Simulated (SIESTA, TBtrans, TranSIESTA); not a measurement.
# Transport through Sb chain with a C atom bridging one bond, part 3 of 4

Wanted: T(E) and the current-voltage curve of Sb chain with a C atom bridging one bond. The current runs along the third cell vector; the first and last atoms are layers of the leads.

SIESTA 5.4.2, TranSIESTA 5.4.2 and TBtrans 5.4.2; PBEsol, numerical atomic orbitals (SZP), PseudoDojo norm-conserving files converted to PSML; Green functions with half-infinite leads (the session's first sound run).

So far, transmission at the Fermi level: step 4 (T(E) at 0 V, case first run) 1.78. Also open channels of the lead: step 4 3.00.

### 6. Transmission and current under bias, bias 0.1 V

This step: PBEsol, numerical atomic orbitals (SZP), PseudoDojo norm-conserving files converted to PSML; open system by non-equilibrium Green functions (TBtrans 5.4.2).

The transmission is formed anew from the Hamiltonian under bias, and the current is its integral weighted by the difference of the leads' Fermi functions.

Input file TBT.fdf:

```
TS.Voltage 0.1 eV
%block TBT.k
  1 0 0 0.0
  0 1 0 0.0
  0 0 1 0.0
%endblock TBT.k
%block TBT.Contour.line
  from -2.0125 eV to 2.0125 eV
  delta 0.025 eV
  method mid-rule
%endblock TBT.Contour.line
TBT.T.Bulk true
TBT.DOS.Gf true
TBT.T.Eig 3
TBT.Elecs.Eta 0.0001 eV
TBT.DOS.A true
TBT.Current.Orb true
%include DEV.fdf
```

On the command line:

```console
OMP_NUM_THREADS=1 mpirun -n 2 tbtrans TBT.fdf > main.tbt0.1.out
```

What it wrote:

```text
[set-up: chosen lines alone; mixer, timer, moment and ruler lines and repeats of a warning are left out throughout]
                           *  WELCOME TO TBtrans  *
reinit: Reading from file TBT.fdf
reinit: System Label: DEV
tbt: Number of transport k-points = 1
tbt: Electronic temperature (reference)             =  300.0000 K
tbt: Voltage                                        =    0.1000 Volts
tbt:           >> Electrodes <<
tbt: >> Left
tbt:   Chemical shift                               =    0.050000 eV
tbt:   Electronic temperature                       =  300.000000 K
tbt:   Electrode self-energy imaginary Eta          =  0.1000E-03 eV
tbt: >> Right
tbt:   Chemical shift                               =   -0.050000 eV
tbt:   Electronic temperature                       =  300.000000 K
tbt:   Electrode self-energy imaginary Eta          =  0.1000E-03 eV
ts:              >> TBtrans contour <<
 Left principal cell is perfect!
 Right principal cell is perfect!
Region (5): [A]-device
  [ 4 -- 8 ]
  [ 1 -- 3 ]
  [ 4 -- 5 ]
  [ 9 -- 11 ]
  [ 7 -- 8 ]
Region (3): [TRI] device region
tbt: [memory] sum of electrode and sparse: 488.207 kB
tbt: Estimated file size of DEV.TBT.nc: 2.335 MB
[...]
Currents (ensure entire Fermi function window):
Left -> Right, V [V] / I [A]: 0.100000     V / 0.688371E-05 A
Left -> Right, V [V] / P [W]: 0.100000     V / -.348857E-06 W
```

Elapsed: 1.5 s, on 2 MPI ranks of Arm Neoverse V2, shared host; peak memory 0.18 GiB.

This step gave:

```
transmission at the Fermi level : 1.776
current                         : 1.38e-5 A, both spins
```

One spin; bias 0.1 V. Table of transmission by energy, zero at the mean Fermi level:

| energy (eV) | transmission |
| --- | --- |
| -2.000 | 0.212 |
| -1.800 | 0.369 |
| -1.600 | 0.637 |
| -1.400 | 1.21 |
| -1.200 | 1.53 |
| -1.000 | 1.73 |
| -0.800 | 1.85 |
| -0.600 | 1.91 |
| -0.475 | 1.91 |
| -0.400 | 1.91 |
| -0.200 | 1.86 |
| 0.000 | 1.78 |
| 0.200 | 1.71 |
| 0.400 | 1.70 |
| 0.600 | 1.72 |
| 0.800 | 1.77 |
| 1.000 | 1.83 |
| 1.200 | 1.87 |
| 1.400 | 1.91 |
| 1.575 | 1.93 |
| 1.600 | 1.93 |
| 1.800 | 1.84 |
| 2.000 | 0.982 |

The current is 13.8 μA for both spins, so I/V is 1.78 G0. TBtrans prints one spin, half of that. By hand: Landauer's sum over the window from -0.05 to 0.05 eV: T at five even points is 1.80, 1.79, 1.78, 1.77, 1.76, Simpson's rule gives a mean of 1.78, and I ≈ 77.48 µS × 1.78 × 0.1 V = 13.8 μA, with sharp Fermi edges.

### 7. The open system under bias, bias 0.2 V

This step: PBEsol, numerical atomic orbitals (SZP), PseudoDojo norm-conserving files converted to PSML; open system by non-equilibrium Green functions (TranSIESTA 5.4.2).

The bias moves on to 0.2 V from the last converged density.

Input file DEV.fdf:

```
SystemLabel DEV
NumberOfAtoms 11
NumberOfSpecies 2
%block ChemicalSpeciesLabel
  1 51 Sb
  2 6 C
%endblock ChemicalSpeciesLabel
LatticeConstant 1.0 Ang
%block LatticeVectors
  9.000000 0.000000 0.000000
  0.000000 9.000000 0.000000
  0.000000 0.000000 27.700000
%endblock LatticeVectors
AtomicCoordinatesFormat Ang
%block AtomicCoordinatesAndAtomicSpecies
  4.500000 4.500000 1.375000 1
  4.500000 4.500000 4.125000 1
  4.500000 4.500000 6.875000 1
  4.500000 4.500000 9.625000 1
  4.500000 4.500000 12.375000 1
  5.805862 4.500000 13.850000 2
  4.500000 4.500000 15.325000 1
  4.500000 4.500000 18.075000 1
  4.500000 4.500000 20.825000 1
  4.500000 4.500000 23.575000 1
  4.500000 4.500000 26.325000 1
%endblock AtomicCoordinatesAndAtomicSpecies
XC.Functional GGA
XC.Authors PBEsol
PAO.BasisSize SZP
PAO.EnergyShift 0.01 Ry
PAO.SplitNorm 0.15
Mesh.Cutoff 250 Ry
ElectronicTemperature 300 K
Spin non-polarized
MaxSCFIterations 120
SCF.MustConverge true
SCF.DM.Tolerance 0.002
SCF.H.Tolerance 0.03 eV
TS.SCF.DM.Tolerance 0.0001
TS.SCF.H.Tolerance 3.675e-04 Ry
SCF.Mixer.Method Pulay
SCF.Mixer.Weight 0.1
SCF.Mixer.History 4
WriteMullikenPop 1
%block kgrid.MonkhorstPack
  1 0 0 0.0
  0 1 0 0.0
  0 0 6 0.0
%endblock kgrid.MonkhorstPack
%block TS.Elecs
  Left
  Right
%endblock TS.Elecs
%block TS.Elec.Left
  HS ELEC.TSHS
  DM-init bulk
  chemical-potential Left
  semi-inf-direction -A3
  electrode-position 1
  bulk true
  Eta 0.0001 eV
  Out-of-core true
  tbt.Out-of-core false
%endblock TS.Elec.Left
%block TS.Elec.Right
  HS ELEC.TSHS
  DM-init bulk
  chemical-potential Right
  semi-inf-direction +A3
  electrode-position end -1
  bulk true
  Eta 0.0001 eV
  Out-of-core true
  tbt.Out-of-core false
%endblock TS.Elec.Right
%block TS.ChemPots
  Left
  Right
%endblock TS.ChemPots
%block TS.ChemPot.Left
  mu V/2
  contour.eq
    begin
      C-Left
      T-Left
    end
%endblock TS.ChemPot.Left
%block TS.Contour.C-Left
  part circle
  from -50.0 eV + V/2 to -10 kT + V/2
  points 25
  method g-legendre
%endblock TS.Contour.C-Left
%block TS.Contour.T-Left
  part tail
  from prev to inf
  points 10
  method g-fermi
%endblock TS.Contour.T-Left
%block TS.ChemPot.Right
  mu -V/2
  contour.eq
    begin
      C-Right
      T-Right
    end
%endblock TS.ChemPot.Right
%block TS.Contour.C-Right
  part circle
  from -50.0 eV - V/2 to -10 kT - V/2
  points 25
  method g-legendre
%endblock TS.Contour.C-Right
%block TS.Contour.T-Right
  part tail
  from prev to inf
  points 10
  method g-fermi
%endblock TS.Contour.T-Right
TS.Elecs.Neglect.Principal true
TS.Contours.Eq.Pole 2.5 eV
%block TS.Contours.nEq
  neq
%endblock TS.Contours.nEq
%block TS.Contour.nEq.neq
  part line
  from -|V|/2 - 5 kT to |V|/2 + 5 kT
  delta 0.02 eV
  method mid-rule
%endblock TS.Contour.nEq.neq
SaveElectrostaticPotential true
DM.UseSaveDM true
SolutionMethod transiesta
TS.Voltage 0.2 eV
TS.SCF.dQ.Converge false
TS.Contours.nEq.Eta 0.005 eV
```

On the command line:

```console
OMP_NUM_THREADS=1 mpirun -n 2 siesta DEV.fdf > main.scf0.2.out
```

What it wrote:

```text
[...]
initatomlists: Number of atoms, orbitals, and projectors:     11   149   188
siesta: k-grid: Number of k-points = 4
ts: Voltage                                         =    0.2000 Volts
Attempting to read DM, EDM from TSDE file... Succeeded...
InitMesh: MESH = 90 x 90 x 270 = 2187000
[...]
iscf     Eharris(eV)        E_KS(eV)     FreeEng(eV)     dDmax    Ef(eV) dHmax(eV)
[...]
ts-scf:    5   -30381.130125   -30381.138832   -30381.138832  0.001056 -4.561905  0.007651
ts-q:    63.129    44.132     0.869    44.132     0.867 -0.272E-02
[...]
ts-q:    63.129    44.132     0.869    44.132     0.868 -0.269E-02
ts-scf:    8   -30381.139558   -30381.139565   -30381.139565  0.000050 -4.561905  0.000836
[...]
SCF Convergence by DM+H criterion
max |DM_out - DM_in|         :     0.0000497454
max |H_out - H_in|      (eV) :     0.0008358600
     Q(TS) - Q(dev)          :    -0.0026943416
SCF cycle converged after 8 iterations
Total charge                  [Q]  :    153.99731
Excess charge                [dQ]  : -2.69434E-03
siesta:         Total =  -24832.353286
siesta:         Fermi =      -4.561905
dhscf: Vacuum level (max, mean) =    0.152928    0.017034 eV
Job completed
```

The job ended after 12 s (2 MPI ranks; peak memory 0.62 GiB).

Electrostatic, mean over the points within 1.5 Å of the atoms' projections. Potential energy less that at 0 V, bias 0.2 V against z:

| z (Å) | potential energy less that at 0 V, bias 0.2 V (eV) |
| --- | --- |
| 0 | 0.1000 |
| 1 | 0.0951 |
| 2 | 0.0902 |
| 3 | 0.0854 |
| 4 | 0.0811 |
| 5 | 0.0775 |
| 6 | 0.0762 |
| 7 | 0.0795 |
| 8 | 0.0776 |
| 9 | 0.0490 |
| 10 | 0.0341 |
| 11 | 0.0397 |
| 12 | 0.0330 |
| 13 | 0.0139 |
| 14 | -0.00169 |
| 15 | -0.0236 |
| 16 | -0.0430 |
| 17 | -0.0463 |
| 18 | -0.0364 |
| 19 | -0.0609 |
| 20 | -0.0835 |
| 21 | -0.0808 |
| 22 | -0.0782 |
| 23 | -0.0800 |
| 24 | -0.0835 |
| 25 | -0.0878 |
| 26 | -0.0925 |
| 27 | -0.0973 |

The open region is not held to a fixed charge; it ends 0.0027 electron under neutrality, which is small. Over a third of the bias falls in the electrode layers or within 2 Å of them; a longer scattering region was not tried.

### 8. Transmission and current under bias, bias 0.2 V

This step: PBEsol, numerical atomic orbitals (SZP), PseudoDojo norm-conserving files converted to PSML; open system by non-equilibrium Green functions (TBtrans 5.4.2).

Edit TBT.fdf of step 6 so:

```diff
@@ -1,2 +1,2 @@
-TS.Voltage 0.1 eV
+TS.Voltage 0.2 eV
 %block TBT.k
```

On the command line:

```console
OMP_NUM_THREADS=1 mpirun -n 2 tbtrans TBT.fdf > main.tbt0.2.out
```

What it wrote:

```text
[set-up: chosen lines alone; mixer, timer, moment and ruler lines and repeats of a warning are left out throughout]
                           *  WELCOME TO TBtrans  *
reinit: Reading from file TBT.fdf
reinit: System Label: DEV
tbt: Number of transport k-points = 1
tbt: Electronic temperature (reference)             =  300.0000 K
tbt: Voltage                                        =    0.2000 Volts
tbt:           >> Electrodes <<
tbt: >> Left
tbt:   Chemical shift                               =    0.100000 eV
tbt:   Electronic temperature                       =  300.000000 K
[...]
tbt:   Chemical shift                               =   -0.100000 eV
tbt:   Electronic temperature                       =  300.000000 K
tbt:   Electrode self-energy imaginary Eta          =  0.1000E-03 eV
ts:              >> TBtrans contour <<
 Left principal cell is perfect!
 Right principal cell is perfect!
Region (5): [A]-device
  [ 4 -- 8 ]
  [ 1 -- 3 ]
  [ 4 -- 5 ]
  [ 9 -- 11 ]
  [ 7 -- 8 ]
Region (3): [TRI] device region
tbt: [memory] sum of electrode and sparse: 488.207 kB
tbt: Estimated file size of DEV.TBT.nc: 2.335 MB
[...]
Currents (ensure entire Fermi function window):
Left -> Right, V [V] / I [A]: 0.200000     V / 0.137634E-04 A
Left -> Right, V [V] / P [W]: 0.200000     V / -.139331E-05 W
```

Run time: 1.5 s. Hardware: 2 MPI ranks; peak memory 0.19 GiB.

One spin; bias 0.2 V. The transmission by energy, zero at the mean Fermi level:

energy (eV), transmission and a bar from the least value:
```
   -2.000       0.21 
   -1.900       0.29 #
   -1.800       0.37 ###
   -1.700       0.52 #####
   -1.600       0.63 #######
   -1.500       0.86 ###########
   -1.400       1.20 #################
   -1.300       1.40 #####################
   -1.200       1.54 #######################
   -1.100       1.65 #########################
   -1.000       1.74 ###########################
   -0.900       1.80 ############################
   -0.800       1.85 #############################
   -0.700       1.89 #############################
   -0.600       1.91 ##############################
   -0.500       1.91 ##############################
   -0.400       1.91 ##############################
   -0.300       1.89 #############################
   -0.200       1.86 #############################
   -0.100       1.82 ############################
    0.000       1.78 ###########################
    0.100       1.74 ###########################
    0.200       1.71 ##########################
    0.300       1.69 ##########################
    0.400       1.69 ##########################
    0.500       1.70 ##########################
    0.600       1.72 ##########################
    0.700       1.75 ###########################
    0.800       1.77 ###########################
    0.900       1.80 ############################
    1.000       1.83 ############################
    1.100       1.85 #############################
    1.200       1.87 #############################
    1.300       1.89 #############################
    1.400       1.91 ##############################
    1.500       1.92 ##############################
    1.550       1.92 ##############################
    1.600       1.92 ##############################
    1.700       1.90 ##############################
    1.800       1.80 ############################
    1.900       0.98 #############
    2.000       0.97 #############
```

The current is 27.5 μA for both spins, so I/V is 1.78 G0. TBtrans prints one spin, half of that.

### 9. The open system under bias, bias 0.4 V

This step: PBEsol, numerical atomic orbitals (SZP), PseudoDojo norm-conserving files converted to PSML; open system by non-equilibrium Green functions (TranSIESTA 5.4.2).

The bias moves on to 0.4 V from the last converged density.

Edit DEV.fdf of step 7 so:

```diff
@@ -134,3 +134,3 @@
 SolutionMethod transiesta
-TS.Voltage 0.2 eV
+TS.Voltage 0.4 eV
 TS.SCF.dQ.Converge false
```

On the command line:

```console
OMP_NUM_THREADS=1 mpirun -n 2 siesta DEV.fdf > main.scf0.4.out
```

What it wrote:

```text
[...]
initatomlists: Number of atoms, orbitals, and projectors:     11   149   188
siesta: k-grid: Number of k-points = 4
ts: Voltage                                         =    0.4000 Volts
Attempting to read DM, EDM from TSDE file... Succeeded...
InitMesh: MESH = 90 x 90 x 270 = 2187000
[...]
iscf     Eharris(eV)        E_KS(eV)     FreeEng(eV)     dDmax    Ef(eV) dHmax(eV)
[...]
ts-scf:    8   -30381.074481   -30381.075202   -30381.075202  0.000173 -4.561905  0.002831
ts-q:    63.131    44.132     0.868    44.132     0.866 -0.332E-02
[...]
ts-q:    63.131    44.132     0.868    44.132     0.866 -0.339E-02
ts-scf:   11   -30381.076631   -30381.076616   -30381.076616  0.000039 -4.561905  0.000463
[...]
SCF Convergence by DM+H criterion
max |DM_out - DM_in|         :     0.0000386628
max |H_out - H_in|      (eV) :     0.0004628707
     Q(TS) - Q(dev)          :    -0.0033875787
SCF cycle converged after 11 iterations
Total charge                  [Q]  :    153.99661
Excess charge                [dQ]  : -3.38758E-03
siesta:         Total =  -24832.290336
siesta:         Fermi =      -4.561905
dhscf: Vacuum level (max, mean) =    0.252931    0.016277 eV
Job completed
```

Run time: 15 s. Hardware: 2 MPI ranks; peak memory 0.62 GiB.

Electrostatic, mean over the points within 1.5 Å of the atoms' projections. Table of potential energy less that at 0 V, bias 0.4 V by z:

| z (Å) | potential energy less that at 0 V, bias 0.4 V (eV) |
| --- | --- |
| 0 | 0.200 |
| 1 | 0.190 |
| 2 | 0.180 |
| 3 | 0.171 |
| 4 | 0.162 |
| 5 | 0.155 |
| 6 | 0.152 |
| 7 | 0.158 |
| 8 | 0.154 |
| 9 | 0.101 |
| 10 | 0.0683 |
| 11 | 0.0757 |
| 12 | 0.0642 |
| 13 | 0.0302 |
| 14 | 0.00206 |
| 15 | -0.0454 |
| 16 | -0.0880 |
| 17 | -0.0966 |
| 18 | -0.0750 |
| 19 | -0.122 |
| 20 | -0.167 |
| 21 | -0.162 |
| 22 | -0.157 |
| 23 | -0.160 |
| 24 | -0.167 |
| 25 | -0.176 |
| 26 | -0.185 |
| 27 | -0.195 |

The open region is not held to a fixed charge; it ends 0.0034 electron under neutrality, which is small. Over a third of the bias falls in the electrode layers or within 2 Å of them; a longer scattering region was not tried.

### 10. Transmission and current under bias, bias 0.4 V

This step: PBEsol, numerical atomic orbitals (SZP), PseudoDojo norm-conserving files converted to PSML; open system by non-equilibrium Green functions (TBtrans 5.4.2).

Edit TBT.fdf of step 8 so:

```diff
@@ -1,2 +1,2 @@
-TS.Voltage 0.2 eV
+TS.Voltage 0.4 eV
 %block TBT.k
```

On the command line:

```console
OMP_NUM_THREADS=1 mpirun -n 2 tbtrans TBT.fdf > main.tbt0.4.out
```

What it wrote:

```text
[set-up: chosen lines alone; mixer, timer, moment and ruler lines and repeats of a warning are left out throughout]
                           *  WELCOME TO TBtrans  *
reinit: Reading from file TBT.fdf
reinit: System Label: DEV
tbt: Number of transport k-points = 1
tbt: Electronic temperature (reference)             =  300.0000 K
tbt: Voltage                                        =    0.4000 Volts
tbt:           >> Electrodes <<
tbt: >> Left
tbt:   Chemical shift                               =    0.200000 eV
tbt:   Electronic temperature                       =  300.000000 K
[...]
tbt:   Chemical shift                               =   -0.200000 eV
tbt:   Electronic temperature                       =  300.000000 K
tbt:   Electrode self-energy imaginary Eta          =  0.1000E-03 eV
ts:              >> TBtrans contour <<
 Left principal cell is perfect!
 Right principal cell is perfect!
Region (5): [A]-device
  [ 4 -- 8 ]
  [ 1 -- 3 ]
  [ 4 -- 5 ]
  [ 9 -- 11 ]
  [ 7 -- 8 ]
Region (3): [TRI] device region
tbt: [memory] sum of electrode and sparse: 488.207 kB
tbt: Estimated file size of DEV.TBT.nc: 2.335 MB
[...]
Currents (ensure entire Fermi function window):
Left -> Right, V [V] / I [A]: 0.400000     V / 0.274922E-04 A
Left -> Right, V [V] / P [W]: 0.400000     V / -.559199E-05 W
```

It took 1.6 s on 2 MPI ranks; peak memory 0.19 GiB.

One spin; bias 0.4 V. Transmission against energy, zero at the mean Fermi level:

| energy (eV) | transmission |
| --- | --- |
| -2.000 | 0.216 |
| -1.900 | 0.295 |
| -1.800 | 0.437 |
| -1.700 | 0.552 |
| -1.600 | 0.624 |
| -1.500 | 0.686 |
| -1.400 | 1.01 |
| -1.300 | 1.43 |
| -1.200 | 1.59 |
| -1.100 | 1.69 |
| -1.000 | 1.76 |
| -0.900 | 1.82 |
| -0.800 | 1.87 |
| -0.700 | 1.90 |
| -0.600 | 1.91 |
| -0.525 | 1.92 |
| -0.500 | 1.92 |
| -0.400 | 1.91 |
| -0.300 | 1.89 |
| -0.200 | 1.86 |
| -0.100 | 1.81 |
| 0.000 | 1.77 |
| 0.100 | 1.73 |
| 0.200 | 1.70 |
| 0.300 | 1.69 |
| 0.400 | 1.69 |
| 0.500 | 1.70 |
| 0.600 | 1.72 |
| 0.700 | 1.74 |
| 0.800 | 1.77 |
| 0.900 | 1.80 |
| 1.000 | 1.82 |
| 1.100 | 1.85 |
| 1.200 | 1.87 |
| 1.300 | 1.89 |
| 1.400 | 1.90 |
| 1.475 | 1.91 |
| 1.500 | 1.91 |
| 1.600 | 1.89 |
| 1.700 | 1.81 |
| 1.800 | 0.977 |
| 1.900 | 0.968 |
| 2.000 | 0.965 |

The current is 55.0 μA for both spins, so I/V is 1.77 G0. TBtrans prints one spin, half of that. By hand: Landauer's sum over the window from -0.2 to 0.2 eV: T at five even points is 1.86, 1.81, 1.77, 1.73, 1.70, Simpson's rule gives a mean of 1.77, and I ≈ 77.48 µS × 1.77 × 0.4 V = 55.0 μA, with sharp Fermi edges.

### 11. Self-consistent junction under bias, bias 0.7 V

This step: PBEsol, numerical atomic orbitals (SZP), PseudoDojo norm-conserving files converted to PSML; open system by non-equilibrium Green functions (TranSIESTA 5.4.2).

The bias moves on to 0.7 V from the last converged density.

Edit DEV.fdf of step 9 so:

```diff
@@ -134,3 +134,3 @@
 SolutionMethod transiesta
-TS.Voltage 0.4 eV
+TS.Voltage 0.7 eV
 TS.SCF.dQ.Converge false
```

On the command line:

```console
OMP_NUM_THREADS=1 mpirun -n 2 siesta DEV.fdf > main.scf0.7.out
```

What it wrote:

```text
[...]
initatomlists: Number of atoms, orbitals, and projectors:     11   149   188
siesta: k-grid: Number of k-points = 4
ts: Voltage                                         =    0.7000 Volts
Attempting to read DM, EDM from TSDE file... Succeeded...
InitMesh: MESH = 90 x 90 x 270 = 2187000
[...]
iscf     Eharris(eV)        E_KS(eV)     FreeEng(eV)     dDmax    Ef(eV) dHmax(eV)
[...]
ts-scf:    7   -30380.907538   -30380.901891   -30380.901891  0.001211 -4.561905  0.004026
ts-q:    63.135    44.132     0.865    44.132     0.863 -0.578E-02
[...]
ts-q:    63.135    44.132     0.865    44.132     0.863 -0.575E-02
ts-scf:   10   -30380.905714   -30380.904496   -30380.904496  0.000091 -4.561905  0.000947
[...]
SCF Convergence by DM+H criterion
max |DM_out - DM_in|         :     0.0000912068
max |H_out - H_in|      (eV) :     0.0009466445
     Q(TS) - Q(dev)          :    -0.0057525535
SCF cycle converged after 10 iterations
Total charge                  [Q]  :    153.99425
Excess charge                [dQ]  : -5.75255E-03
siesta:         Total =  -24832.118216
siesta:         Fermi =      -4.561905
dhscf: Vacuum level (max, mean) =    0.402940    0.013901 eV
Job completed
```

Elapsed: 14 s, on 2 MPI ranks; peak memory 0.65 GiB.

Electrostatic, mean over the points within 1.5 Å of the atoms' projections. Table of potential energy less that at 0 V, bias 0.7 V by z:

| z (Å) | potential energy less that at 0 V, bias 0.7 V (eV) |
| --- | --- |
| 0 | 0.350 |
| 1 | 0.333 |
| 2 | 0.315 |
| 3 | 0.298 |
| 4 | 0.282 |
| 5 | 0.268 |
| 6 | 0.261 |
| 7 | 0.269 |
| 8 | 0.264 |
| 9 | 0.180 |
| 10 | 0.122 |
| 11 | 0.126 |
| 12 | 0.107 |
| 13 | 0.0547 |
| 14 | 0.0148 |
| 15 | -0.0761 |
| 16 | -0.161 |
| 17 | -0.183 |
| 18 | -0.142 |
| 19 | -0.216 |
| 20 | -0.296 |
| 21 | -0.287 |
| 22 | -0.277 |
| 23 | -0.282 |
| 24 | -0.294 |
| 25 | -0.308 |
| 26 | -0.324 |
| 27 | -0.341 |

The open region is not held to a fixed charge; it ends 0.0057 electron under neutrality, which is small. Over a third of the bias falls in the electrode layers or within 2 Å of them; a longer scattering region was not tried.

(Part 3 of 4 ends here.)

[Logs are printed without paths, hosts, clocks, repeated set-up lines and the standing remarks that a program may print on its own settings, such as how far it seeks lower states.]

[Hosts, paths, dates, database ids (printed as entryN), source tags and the programs' standing remarks are cut or masked in the printed files.]

[The hand estimate by Mott's formula is printed only where it lies within 25 % of the full integral.]
